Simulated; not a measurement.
## Ir(100) / 4 layers LiF / Rh(100): current against voltage

How does Ir(100) / 4 layers LiF / Rh(100) conduct as the bias rises, and where does the voltage fall?

Method: plane-wave DFT, PBE+D3(BJ), PAW files; relaxation of a short slab with its lowest layers held; PAW set soft_1, in the first sound run; inputs show where later runs differ.

## 1. The starting structure

The cell holds 16 atoms: 4 Ir, 4 F, 4 Li and 4 Rh. Its edges and angles: a = 2.715 Å, b = 2.715 Å, c = 38.489 Å, α = 90.0°, β = 90.0°, γ = 90.0°. It derives from LiF and Ir and Rh. Vacuum lies along c.

## 2. Relaxation of a short slab

The distances at the junction aren't known in advance. A short slab of four layers a side finds them cheaply; its lowest layers are held. D3(BJ) dispersion is added in case the barrier binds weakly; it also acts between the metal's atoms, where it tends to overbind.

input.yaml reads:

```yaml
crystal:
  lattice:
    - [2.7148657757, 0.0, 0.0]
    - [0.0, 2.7148657757, 0.0]
    - [0.0, 0.0, 38.4888930582]
  atoms:
    - { symbol: Ir, position: [0.5, 0.5, 0.1558891286] }
    - { symbol: Ir, position: [0.0, 0.0, 0.2057658553] }
    - { symbol: Ir, position: [0.5, 0.5, 0.255642582] }
    - { symbol: Ir, position: [0.0, 0.0, 0.3055193087] }
    - { symbol: F, position: [0.0, 0.0, 0.3808657209] }
    - { symbol: Li, position: [0.5, 0.5, 0.3808657209] }
    - { symbol: F, position: [0.5, 0.5, 0.4357084128] }
    - { symbol: Li, position: [0.0, 0.0, 0.4357084128] }
    - { symbol: F, position: [0.0, 0.0, 0.4905511048] }
    - { symbol: Li, position: [0.5, 0.5, 0.4905511048] }
    - { symbol: F, position: [0.5, 0.5, 0.5453937967] }
    - { symbol: Li, position: [0.0, 0.0, 0.5453937967] }
    - { symbol: Rh, position: [0.5, 0.5, 0.6207402089] }
    - { symbol: Rh, position: [0.0, 0.0, 0.6692155749] }
    - { symbol: Rh, position: [0.5, 0.5, 0.717690941] }
    - { symbol: Rh, position: [0.0, 0.0, 0.7661663071] }
kpoints:
  mp_grid: { grid: [9, 9, 1] }
hamiltonian:
  xc: pbe
  dispersion: d3bj
  pseudopotentials: { kind: paw, paw: { folder: soft_1 } }
scf:
  occupations: { method: fermi_dirac, width: 0.1 }
relax:
  f_tol: 0.03
  max_steps: 80
  constraints: [{ sites: [0, 1] }]
output:
  write_potential: true
  write_density: true
  volumetric_format: npy
```

Started as:

```console
dft run input.yaml --threads 4 --pin off --max-ram 15360MiB --backend cpu --events-out ev --progress --plain --runs-dir out
```

Numbers of over 12 decimals in the logs are rounded to 6 here.

Log:

```text
Engine: dft, aarch64-unknown-linux-gnu
Pseudopotentials: kind: paw
Pseudopotential: Ir, paw, valence charge 17, recommended cutoff 420 eV (normal), soft_1/Ir.paw
Pseudopotential: F, paw, valence charge 7, recommended cutoff 420 eV (normal), soft_1/F.paw
Pseudopotential: Li, paw, valence charge 3, recommended cutoff 420 eV (normal), soft_1/Li.paw
Pseudopotential: Rh, paw, valence charge 17, recommended cutoff 420 eV (normal), soft_1/Rh.paw
Functional definition: PBE
  parameter kappa = 0.804
  parameter beta = 0.066725
  exchange = pbe_x(kappa = kappa, mu = beta*pi^2/3)
  correlation = pbe_c(beta = beta)
Crystal: 16 atoms, lattice volume = 283.682 Å³
Basis set: ecut = 420 eV, 5653 PW (Γ), exchange–correlation on 40×40×540 points (8 copies of the dense FFT grid, shifted against one another)
Bands: 106, of which v1, the nominal top of the filled ones, is band 88 counted from 1 (87 counted from 0)
Symmetry: 8 space group operations
Space group: P4mm (ITA 99), of the structure as read, at distance tolerance 6.6e-5 Å
k-points: 15 of 81
Non-local potential: Ir, projectors of the file, l = 0: 3, l = 1: 2, l = 2: 2, l = 3: 1
Non-local potential: F, projectors of the file, l = 0: 2, l = 1: 2, l = 2: 1
Non-local potential: Li, projectors of the file, l = 0: 3, l = 1: 2, l = 2: 1
Non-local potential: Rh, projectors of the file, l = 0: 3, l = 1: 2, l = 2: 2, l = 3: 1
PAW form: soft (Blöchl's): semilocal exchange-correlation on the pseudo side does not see the compensation charge
PAW one-centre angular grid: Ir, 590 points (default); XC on 64 Gauss nodes
PAW one-centre angular grid: F, 110 points (default); XC on 64 Gauss nodes
PAW one-centre angular grid: Li, 110 points (default); XC on 96 Gauss nodes
PAW one-centre angular grid: Rh, 590 points (default); XC on 64 Gauss nodes
Initial density: superposition of atomic densities (neutral atoms: chi_scale 0, normalization atom)
Initial wavefunctions: pseudopotential atomic-orbital guess
Functional: x = pbe(κ = 0.804, μ = 0.219515), c = pbe(β = 0.066725)
SCF iter   1: F=—  HF=-77431.026258 eV  |F-HF|=—  |Δ(HF+E_count)|=         —  Δρ=9.75e-2  dr2=5.23e2  ethr=3.10e-3  ⟨swp⟩=7.5  Hψ=6482  notcnv=0  defer=19
preconditioner: auto → LDOS  [metal: Δε(μ)=0.041 eV  Ē_g=8.065 eV  σ=0.100 eV  W_gap=0.10  n_scr=82 (ndim 8)  ℏωp=21.6 eV  f_vac=0.305  D(μ)=9.65/eV (n_scr^D=74)  β→1.0]
SCF iter   2: F=—  HF=-77432.472283 eV  |F-HF|=—  |Δ(HF+E_count)|=    1.45e0  Δρ=1.30e-1  dr2=2.91e2  ethr=3.10e-3  ⟨swp⟩=4.0  Hψ=4258  notcnv=0  defer=35
SCF iter   3: F=—  HF=-77424.568240 eV  |F-HF|=—  |Δ(HF+E_count)|=    7.90e0  Δρ=2.28e-2  dr2=1.10e1  ethr=3.10e-3  ⟨swp⟩=2.2  Hψ=3195  notcnv=0  defer=51
SCF iter   4: F=—  HF=-77424.317415 eV  |F-HF|=—  |Δ(HF+E_count)|=   2.51e-1  Δρ=5.52e-3  dr2=3.92e-1  ethr=3.10e-3  ⟨swp⟩=2.0  Hψ=1968  notcnv=0  defer=61
SCF iter   5: F=—  HF=-77424.299549 eV  |F-HF|=—  |Δ(HF+E_count)|=   1.79e-2  Δρ=2.41e-3  dr2=6.87e-2  ethr=2.23e-4  ⟨swp⟩=2.3  Hψ=2643  notcnv=0  defer=60
SCF iter   6: F=—  HF=-77424.298160 eV  |F-HF|=—  |Δ(HF+E_count)|=   1.39e-3  Δρ=9.91e-4  dr2=9.38e-3  ethr=3.90e-5  ⟨swp⟩=2.0  Hψ=2172  notcnv=0  defer=60
SCF iter   7: F=—  HF=-77424.297643 eV  |F-HF|=—  |Δ(HF+E_count)|=   5.17e-4  Δρ=3.86e-4  dr2=2.49e-3  ethr=5.33e-6  ⟨swp⟩=2.1  Hψ=2030  notcnv=0  defer=60
SCF iter   8: F=—  HF=-77424.297705 eV  |F-HF|=—  |Δ(HF+E_count)|=   6.11e-5  Δρ=2.00e-4  dr2=3.58e-4  ethr=1.42e-6  ⟨swp⟩=2.0  Hψ=1839  notcnv=0  defer=60
SCF iter   9: F=—  HF=-77424.297706 eV  |F-HF|=—  |Δ(HF+E_count)|=   1.01e-6  Δρ=5.52e-5  dr2=2.73e-5  ethr=2.03e-7  ⟨swp⟩=2.1  Hψ=1973  notcnv=0  defer=61
SCF iter  10: F=-77424.297707 eV  HF=-77424.297710 eV  |F-HF|=3.51e-6  |Δ(HF+E_count)|=   4.56e-6  Δρ=2.26e-5  dr2=5.20e-6  ethr=1.28e-8  ⟨swp⟩=12.1  Hψ=14876  notcnv=0
SCF 1 converged in 10 iterations: F = -77424.297707 eV  dr2 = 5.20e-6
  greatest PAW one-centre occupation: 1.000 electrons in one spin orbital (limit 2), on the Rh atom at site 13 (counted from 0), in its partial waves of l = 0
relax step   1: F+E_penalty+E_count = -77424.29770658 eV  Δ(F+E_penalty+E_count) = +0.000e0 eV  max|allowed force component| = 7.977e-1 eV/Å  Δτ_max = 0.0000 Å  (10 SCF iters, dr2 threshold 2.25e-5 eV, accepted)
Initial density: handed on by an earlier stage of this run
Initial wavefunctions: those handed on with the density
SCF iter   1: F=—  HF=-77424.489017 eV  |F-HF|=—  |Δ(HF+E_count)|=         —  Δρ=2.11e-2  dr2=9.22e0  ethr=3.10e-3  ⟨swp⟩=5.5  Hψ=4767  notcnv=0  defer=13
preconditioner: auto → LDOS  [metal: Δε(μ)=0.014 eV  Ē_g=8.756 eV  σ=0.100 eV  W_gap=0.04  n_scr=82 (ndim 8)  ℏωp=22.5 eV  f_vac=0.313  D(μ)=14.76/eV (n_scr^D=136)  β→1.0]
SCF iter   2: F=—  HF=-77424.380088 eV  |F-HF|=—  |Δ(HF+E_count)|=   1.09e-1  Δρ=7.14e-3  dr2=5.71e-1  ethr=3.10e-3  ⟨swp⟩=2.0  Hψ=1948  notcnv=0  defer=36
SCF iter   3: F=—  HF=-77424.356606 eV  |F-HF|=—  |Δ(HF+E_count)|=   2.35e-2  Δρ=5.87e-3  dr2=1.07e-1  ethr=3.24e-4  ⟨swp⟩=2.1  Hψ=2694  notcnv=0  defer=51
SCF iter   4: F=—  HF=-77424.334979 eV  |F-HF|=—  |Δ(HF+E_count)|=   2.16e-2  Δρ=1.43e-3  dr2=1.13e-2  ethr=6.09e-5  ⟨swp⟩=2.4  Hψ=2890  notcnv=0  defer=51
SCF iter   5: F=—  HF=-77424.333183 eV  |F-HF|=—  |Δ(HF+E_count)|=   1.80e-3  Δρ=6.67e-4  dr2=3.28e-3  ethr=6.43e-6  ⟨swp⟩=2.9  Hψ=2643  notcnv=0  defer=46
SCF iter   6: F=—  HF=-77424.333021 eV  |F-HF|=—  |Δ(HF+E_count)|=   1.62e-4  Δρ=3.80e-4  dr2=9.87e-4  ethr=1.87e-6  ⟨swp⟩=1.4  Hψ=1718  notcnv=0  defer=46
SCF iter   7: F=—  HF=-77424.332983 eV  |F-HF|=—  |Δ(HF+E_count)|=   3.82e-5  Δρ=8.44e-5  dr2=4.10e-5  ethr=5.61e-7  ⟨swp⟩=1.7  Hψ=1671  notcnv=0  defer=46
SCF iter   8: F=-77424.332983 eV  HF=-77424.332989 eV  |F-HF|=6.28e-6  |Δ(HF+E_count)|=   6.33e-6  Δρ=3.26e-5  dr2=7.75e-6  ethr=2.26e-8  ⟨swp⟩=12.4  Hψ=14866  notcnv=0
SCF 2 converged in 8 iterations: F = -77424.332983 eV  dr2 = 7.75e-6
  Residual-converged pass: ⟨swp⟩=1.0  Hψ=1650  notcnv=0  max |occ|·‖R‖ = 7.1e-9 eV (tolerance 1.0e-8 eV)  dr2=7.75e-6  dr2_onsite=1.89e-7  max |Δocc| = 2.3e-11
  greatest PAW one-centre occupation: 1.000 electrons in one spin orbital (limit 2), on the Rh atom at site 14 (counted from 0), in its partial waves of l = 0
relax step   2: F+E_penalty+E_count = -77424.33298273 eV  Δ(F+E_penalty+E_count) = -3.528e-2 eV  max|allowed force component| = 9.088e-1 eV/Å  Δτ_max = 0.1941 Å  (8 SCF iters, dr2 threshold 3.98e-5 eV, accepted)
SCF iter   1: F=—  HF=-77424.478669 eV  |F-HF|=—  |Δ(HF+E_count)|=         —  Δρ=1.68e-2  dr2=9.63e0  ethr=3.10e-3  ⟨swp⟩=5.5  Hψ=4068  notcnv=0  defer=23
[...]
relax step   5: F+E_penalty+E_count = -77424.40220319 eV  Δ(F+E_penalty+E_count) = -1.371e-2 eV  max|allowed force component| = 1.380e-1 eV/Å  Δτ_max = 0.1952 Å  (11 SCF iters, accepted)
relax step   6: F+E_penalty+E_count = -77424.40739366 eV  Δ(F+E_penalty+E_count) = -5.190e-3 eV  max|allowed force component| = 4.609e-2 eV/Å  Δτ_max = 0.1094 Å  (8 SCF iters, dr2 threshold 7.60e-6 eV, accepted)
relax step   7: F+E_penalty+E_count = -77424.41024059 eV  Δ(F+E_penalty+E_count) = -2.847e-3 eV  max|allowed force component| = 6.446e-2 eV/Å  Δτ_max = 0.0316 Å  (10 SCF iters, accepted)
relax step   8: F+E_penalty+E_count = -77424.41439305 eV  Δ(F+E_penalty+E_count) = -4.152e-3 eV  max|allowed force component| = 1.324e-1 eV/Å  Δτ_max = 0.1057 Å  (10 SCF iters, accepted)
relax step   9: F+E_penalty+E_count = -77424.41822937 eV  Δ(F+E_penalty+E_count) = -3.836e-3 eV  max|allowed force component| = 1.444e-1 eV/Å  Δτ_max = 0.1761 Å  (8 SCF iters, dr2 threshold 1.75e-5 eV, accepted)
relax step  10: F+E_penalty+E_count = -77424.42017536 eV  Δ(F+E_penalty+E_count) = -1.946e-3 eV  max|allowed force component| = 4.060e-2 eV/Å  Δτ_max = 0.1423 Å  (8 SCF iters, dr2 threshold 2.08e-5 eV, accepted)
relax step  11: F+E_penalty+E_count = -77424.41592326 eV  Δ(F+E_penalty+E_count) = +4.252e-3 eV  max|allowed force component| = 1.446e-1 eV/Å  Δτ_max = 0.1954 Å  (11 SCF iters, rejected (line search))
relax step  12: F+E_penalty+E_count = -77424.42034589 eV  Δ(F+E_penalty+E_count) = -1.705e-4 eV  max|allowed force component| = 9.097e-3 eV/Å  Δτ_max = 0.0807 Å  (10 SCF iters, accepted)
SCF iter   1: F=—  HF=-77424.429369 eV  |F-HF|=—  |Δ(HF+E_count)|=         —  Δρ=4.30e-3  dr2=2.42e-1  ethr=1.53e-3  ⟨swp⟩=3.8  Hψ=3191  notcnv=0  defer=37
preconditioner: auto → LDOS  [metal: Δε(μ)=0.014 eV  Ē_g=8.874 eV  σ=0.100 eV  W_gap=0.03  n_scr=82 (ndim 8)  ℏωp=22.5 eV  f_vac=0.318  D(μ)=14.81/eV (n_scr^D=136)  β→1.0]
SCF iter   2: F=—  HF=-77424.423637 eV  |F-HF|=—  |Δ(HF+E_count)|=   5.73e-3  Δρ=1.80e-3  dr2=3.60e-2  ethr=1.38e-4  ⟨swp⟩=2.1  Hψ=2632  notcnv=0  defer=39
SCF iter   3: F=—  HF=-77424.422094 eV  |F-HF|=—  |Δ(HF+E_count)|=   1.54e-3  Δρ=1.47e-3  dr2=6.82e-3  ethr=2.04e-5  ⟨swp⟩=2.0  Hψ=2419  notcnv=0  defer=39
SCF iter   4: F=—  HF=-77424.420671 eV  |F-HF|=—  |Δ(HF+E_count)|=   1.42e-3  Δρ=3.04e-4  dr2=5.61e-4  ethr=3.88e-6  ⟨swp⟩=2.9  Hψ=2849  notcnv=0  defer=39
SCF iter   5: F=—  HF=-77424.420632 eV  |F-HF|=—  |Δ(HF+E_count)|=   3.92e-5  Δρ=1.51e-4  dr2=1.70e-4  ethr=3.19e-7  ⟨swp⟩=2.6  Hψ=2504  notcnv=0  defer=39
SCF iter   6: F=—  HF=-77424.420647 eV  |F-HF|=—  |Δ(HF+E_count)|=   1.57e-5  Δρ=7.61e-5  dr2=3.21e-5  ethr=9.66e-8  ⟨swp⟩=2.0  Hψ=1976  notcnv=0  defer=39
SCF iter   7: F=—  HF=-77424.420552 eV  |F-HF|=—  |Δ(HF+E_count)|=   9.56e-5  Δρ=3.25e-5  dr2=7.86e-6  ethr=1.82e-8  ⟨swp⟩=2.1  Hψ=2393  notcnv=0  defer=39
SCF iter   8: F=—  HF=-77424.420552 eV  |F-HF|=—  |Δ(HF+E_count)|=   2.28e-7  Δρ=1.54e-5  dr2=2.55e-6  ethr=4.46e-9  ⟨swp⟩=2.0  Hψ=1968  notcnv=0  defer=39
SCF iter   9: F=—  HF=-77424.420552 eV  |F-HF|=—  |Δ(HF+E_count)|=   3.02e-7  Δρ=3.88e-6  dr2=2.10e-7  ethr=1.45e-9  ⟨swp⟩=1.8  Hψ=1907  notcnv=0  defer=39
SCF iter  10: F=-77424.420552 eV  HF=-77424.420552 eV  |F-HF|=9.44e-9  |Δ(HF+E_count)|=   2.41e-8  Δρ=1.17e-6  dr2=1.40e-8  ethr=5.68e-11  ⟨swp⟩=9.7  Hψ=10679  notcnv=0
SCF 13 converged in 10 iterations: F = -77424.420552 eV  dr2 = 1.40e-8
relax step  13: F+E_penalty+E_count = -77424.42055219 eV  Δ(F+E_penalty+E_count) = -2.063e-4 eV  max|allowed force component| = 1.259e-2 eV/Å  Δτ_max = 0.0448 Å  (10 SCF iters, accepted)
NSCF: frozen V_eff on 15 k-points
the band table was solved once a step of the walk had ended and its energy, with any forces and stress, was formed, with the checks that follow a solve (7911 applications of the Hamiltonian). They found nothing against the state; the energy, forces and stress were not computed again (output.eigenvalues in the input reference)
WARN: The output density's exchange-correlation potential varies sharply where the density is thin. Do not read a vacuum level from v_tot or v_xc, or from such a field of the output density. On a cell that repeats whose density bears no net charge and no dipole along the vacuum's axis use v_es (v_loc + v_h of the components); under efield.dipole_correction with no amplitude use v_es + v_field, which holds any externa [...]
SCF converged after 10 iterations
Free energy (F): -77424.420552 eV
Harris-Foulkes:  -77424.420552 eV  (|F-HF|=9.44e-9)
Internal energy: -77423.952989 eV  (E = F + TS)
E sigma→0 (E₀):  -77424.186770 eV
Entropy (-TS):   -0.467564 eV (-29.223 meV/atom)
Fermi energy:    8.590120 eV
--- Per-component energies (eV) ---
  E_band       = -3051.502812
  E_kinetic    = 5168.160966
  E_local      = -232767.239329  (includes V_loc(G=0)·N_el)
  E_nonlocal   = 2228.930963
  E_hartree    = 113720.013413
  E_xc         = -2070.608647
  E_vxc        = -2478.651527  (∫ρ·V_xc dr)
  E_paw        = -52392.788998  (= ΣΔE_a)
  E_vpaw       = -2642.766578  (= ΣTr[D̂ρ^β])
  E_aug_tail   = 0.005113  (compensation charges beyond the density's cutoff)
  E_ewald      = 88695.322111
  E_disp       = -5.748581  (pairwise vdW)
  E_smearing   = -0.467564  (= −TS)
  E_closure    = -0.000000  (closes the sum)
  Σ components = -77424.420552   (vs F -77424.420552, Δ=0.00e0)
--- Forces (eV/Å), atoms counted from 1 ---
  atom   1  Ir    -0.00000000     0.00000000     0.82884620
  atom   2  Ir     0.00000000     0.00000000    -0.82379843
  atom   3  Ir    -0.00000000     0.00000000    -0.00310772
  atom   4  Ir    -0.00000000     0.00000000     0.00006256
  atom   5  F     -0.00000000     0.00000000    -0.00651502
  atom   6  Li    -0.00000000     0.00000000     0.00326954
  atom   7  F     -0.00000000     0.00000000     0.01259453
  atom   8  Li    -0.00000000     0.00000000    -0.00511905
  atom   9  F     -0.00000000     0.00000000    -0.00005217
  atom  10  Li    -0.00000000     0.00000000    -0.00592008
  atom  11  F      0.00000000     0.00000000     0.00113723
  atom  12  Li    -0.00000000     0.00000000    -0.00013658
  atom  13  Rh     0.00000000     0.00000000    -0.00206687
  atom  14  Rh    -0.00000000     0.00000000    -0.00236508
  atom  15  Rh     0.00000000     0.00000000     0.00171893
  atom  16  Rh     0.00000000     0.00000000     0.00148309
  max |Σ_I F_I| component: 3.11e-5 eV/Å
--- Band table (eV; the first three rows and the last of 15) ---
  k-point 0: bands = [... 84 lower, 8.1990, 8.3514, 8.3514, 8.4351, 8.4748, 8.4748, 8.6490, 8.9546, ... 14 higher]
  k-point 1: bands = [... 84 lower, 7.6796, 7.7536, 7.8731, 8.2067, 8.4125, 8.6496, 8.7038, 8.9200, ... 14 higher]
  k-point 2: bands = [... 84 lower, 7.5305, 7.6749, 7.8580, 8.1292, 8.3613, 8.4998, 8.5221, 8.7073, ... 14 higher]
  k-point 14: bands = [... 84 lower, 9.0787, 9.2493, 9.3878, 9.6306, 9.7724, 9.7991, 10.2737, 10.5024, ... 14 higher]
--- Relaxed structure (13 steps of the walk, 12 accepted, 0 SCFs on fresh bases) ---
  F+E_penalty+E_count = -77424.42055219 eV   max|allowed force component| = 1.259e-2 eV/Å
  atoms:
    - { symbol: Ir, position: [0.5, 0.5, 0.1558891286] }
    - { symbol: Ir, position: [0.0, 0.0, 0.205766] }
    - { symbol: Ir, position: [0.5, 0.5, 0.256247] }
    - { symbol: Ir, position: [0, 0.0, 0.304137] }
    - { symbol: F, position: [0, 0.0, 0.380611] }
    - { symbol: Li, position: [0.5, 0.5, 0.373225] }
    - { symbol: F, position: [0.5, 0.5, 0.436585] }
    - { symbol: Li, position: [0, 0.0, 0.431024] }
    - { symbol: F, position: [0, 0.0, 0.492524] }
    - { symbol: Li, position: [0.5, 0.5, 0.486708] }
    - { symbol: F, position: [0.5, 0.5, 0.547578] }
    - { symbol: Li, position: [0, 0.0, 0.543082] }
    - { symbol: Rh, position: [0.5, 0.5, 0.609912] }
    - { symbol: Rh, position: [0, 0.0, 0.657631] }
    - { symbol: Rh, position: [0.5, 0.5, 0.706910] }
    - { symbol: Rh, position: [0, 0.0, 0.754281] }
```

The job ended after 3.5 min (4 threads of Arm Neoverse V1, shared host; peak memory 1.1 GiB; 14 min of CPU time).

This run has no spin polarisation, although Ir and Rh can carry a moment.

Relaxation path:

```
step  energy less that of the first step (eV)  largest force component (eV/Å)
   1                                   0.0000                          0.7977
   2                                  -0.0353                          0.9088
   3                                  -0.0779                          0.1752
   4                                  -0.0908                          0.1107
   5                                  -0.1045                          0.1380
   6                                  -0.1097                          0.0461
   7                                  -0.1125                          0.0645
   8                                  -0.1167                          0.1324
   9                                  -0.1205                          0.1444
  10                                  -0.1225                          0.0406
  11                                  -0.1182                          0.1446
  12                                  -0.1226                          0.0091
  13                                  -0.1228                          0.0126
```

Relaxation step 11 was tried and not accepted.

Forces are held to the 8 operations that the run works with; a distortion that breaks them can't arise in this run.

The atoms that moved most (Å):

```
atom     dx     dy      dz  length
Rh16  0.000  0.000  -0.457   0.457
Rh14  0.000  0.000  -0.446   0.446
Rh13  0.000  0.000  -0.417   0.417
Rh15  0.000  0.000  -0.415   0.415
 Li6  0.000  0.000  -0.294   0.294
 Li8  0.000  0.000  -0.180   0.180
Li10  0.000  0.000  -0.148   0.148
Li12  0.000  0.000  -0.089   0.089
```

Numbers from this step:

```yaml
free_energy: -77424.4206 eV
energy_at_zero_smearing: -77424.1868 eV
fermi_energy: 8.590 eV
```

The largest force component on a free atom ends at 0.013 eV/Å, under the tolerance of 0.03, after 13 steps.

(Part 1 of 2 ends here.)

[Logs are printed without paths, hosts, clocks, repeated set-up lines and the standing remarks that a program may print on its own settings, such as how far it seeks lower states.]

[Hosts, paths, dates, database ids (printed as entryN), source tags and the programs' standing remarks are cut or masked in the printed files.]
